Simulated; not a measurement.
# Random alloy of the monolayer 2H MoS2-WS2 line, x = 0.48 (75 atoms), relaxed: mesh and functional compared

Which bonds does the relaxation leave, and how do the Kohn-Sham gap and forces change with k-mesh and functional?

Calculated with an electronic-structure code: Kohn-Sham DFT, PBE, PAW (set soft_2), plane waves; cutoff 420 eV, Γ point, fermi-dirac smearing of 0.025 eV.

**The cell**

The cell holds 75 atoms: 13 Mo, 50 S and 12 W. Cell: a = 15.900 Å, b = 15.900 Å, c = 18.500 Å, α = 90.0°, β = 90.0°, γ = 120.0°. It derives from MoS2 (monolayer 2H MoS2-WS2) and WS2, repeated 5×5×1. Monolayer 2H MoS2-WS2: 75 atoms, 12 of 25 Mo sites given to W at random, cell and internal coordinates interpolated linearly between the end members (Vegard's rule); not relaxed, displaced by a Gaussian of 0.02 Å. Lattice constants are starting values near those of PBE. Vacuum lies along c.

The atoms were relaxed with PBE. The walk converged after 4 steps, with a largest force component of 0.0301 eV/Å; it began at an r.m.s. force component of 0.39 eV/Å. The energy fell by 8.8 meV an atom.

The input of the reference single point:

```yaml
crystal:
  lattice:
    - [15.9, 0.0, 0.0]
    - [-7.95, 13.7698, 0.0]
    - [0.0, 0.0, 18.5]
  atoms:
    - { symbol: Mo, position: [0.00028, 0.00027, 0.50004] }
    - { symbol: S, position: [0.13309, 0.06679, 0.58472] }
    - { symbol: S, position: [0.13319, 0.06685, 0.41532] }
    - { symbol: Mo, position: [0.00017, 0.1999, 0.50006] }
    [... 69 atom lines left out ...]
    - { symbol: S, position: [0.93343, 0.86668, 0.58485] }
    - { symbol: S, position: [0.9334, 0.86663, 0.41527] }
kpoints:
  mp_grid: { grid: [1, 1, 1] }
hamiltonian:
  xc: pbe
scf:
  occupations: { method: fermi_dirac, width: 0.025 }
output:
  forces: true
  populations: true
  dos:
    method: { smearing: { sigma: 0.08 } }
    de: 0.05
    projected: { site_lists: { Mo: [Mo], S: [S], W: [W] } }
  eigenvalues: true
  write_density: true
  write_potential: true
  volumetric_format: npy
```

**Bonds after relaxation**

Bonds by pair of elements; cutoffs follow the first minimum of g(r), held within bounds set by covalent radii, and pairs that aren't listed don't count as bonded:

```tsv
pair A-B	cutoff (Å)	bonds	mean length (Å)	spread (Å)	shortest (Å)	B about A	A about B
S-Mo	3.03	78	2.41	0.003	2.41	1.56	6
S-W	3.12	72	2.42	0.004	2.41	1.44	6
```

How many atoms have how many bonded neighbours:

```tsv
element	mean	3	6
Mo	6	0	13
S	3	50	0
W	6	0	12
```

**Levels of theory**

Single points at the relaxed geometry:

| functional | k-mesh | Kohn-Sham gap (eV) | r.m.s. force component (eV/Å) | SCF cycles | time |
| --- | --- | --- | --- | --- | --- |
| PBE | 1×1×1 | 1.982 | 0.009 | 13 | 3.8 s |
| PBE | 2×2×1 | 1.882 | 0.010 | 13 | 6.4 s |
| HSE06 | 1×1×1 | 2.586 | 0.243 | 31 | 19 s |
| PBEsol | 1×1×1 | 1.980 | 0.175 | 13 | 3.5 s |

The gap is that between the highest filled and lowest empty Kohn-Sham level on the run's k-points.

**Findings**

The Kohn-Sham gap is 1.98 eV with PBE on the 1×1×1 mesh and 1.88 eV on 2×2×1. On the 1×1×1 mesh HSE06 changes the gap by +0.60 eV against PBE. Carrying that shift over to the 2×2×1 mesh gives 1.88 + 0.60 = 2.49 eV, an estimate that takes the shift to be alike at all k-points. On the reference's mesh the gap changes with PBEsol by under 0.01 eV. The denser mesh moves the energy by -0.4 meV/atom.

Limits: All single points share the geometry relaxed with PBE. One random arrangement of the atoms on their sites. Spin–orbit coupling is left out, which matters for the levels of the heavy elements. A 5×5 hexagonal cell on a 1×1×1 mesh doesn't sample the K point, where such monolayers often have their band edges, so gaps on such meshes can lie too high.

Wall times in the study that this comes from, which may hold more runs than are used here (Mo13W12S50, 75 atoms, cutoff 420 eV), all on 1 × NVIDIA H100 80GB HBM3 with 5 threads of AMD EPYC 7R13 (Zen 3), shared host:

| run | level | k-mesh | wall time |
| --- | --- | --- | --- |
| SCF | PBE | 1×1×1 | 2.8 s |
| relaxation of atoms | PBE | 1×1×1 | 5.8 s |
| SCF and DOS | PBE | 1×1×1 | 3.8 s |
| SCF and DOS | PBE | 2×2×1 | 6.4 s |
| SCF and DOS | HSE06 | 1×1×1 | 19 s |
| SCF and DOS | PBEsol | 1×1×1 | 3.5 s |

[Logs are printed without paths, hosts, clocks, repeated set-up lines and the standing remarks that a program may print on its own settings, such as how far it seeks lower states.]

[Hosts, paths, dates, database ids (printed as entryN), source tags and the programs' standing remarks are cut or masked in the printed files.]
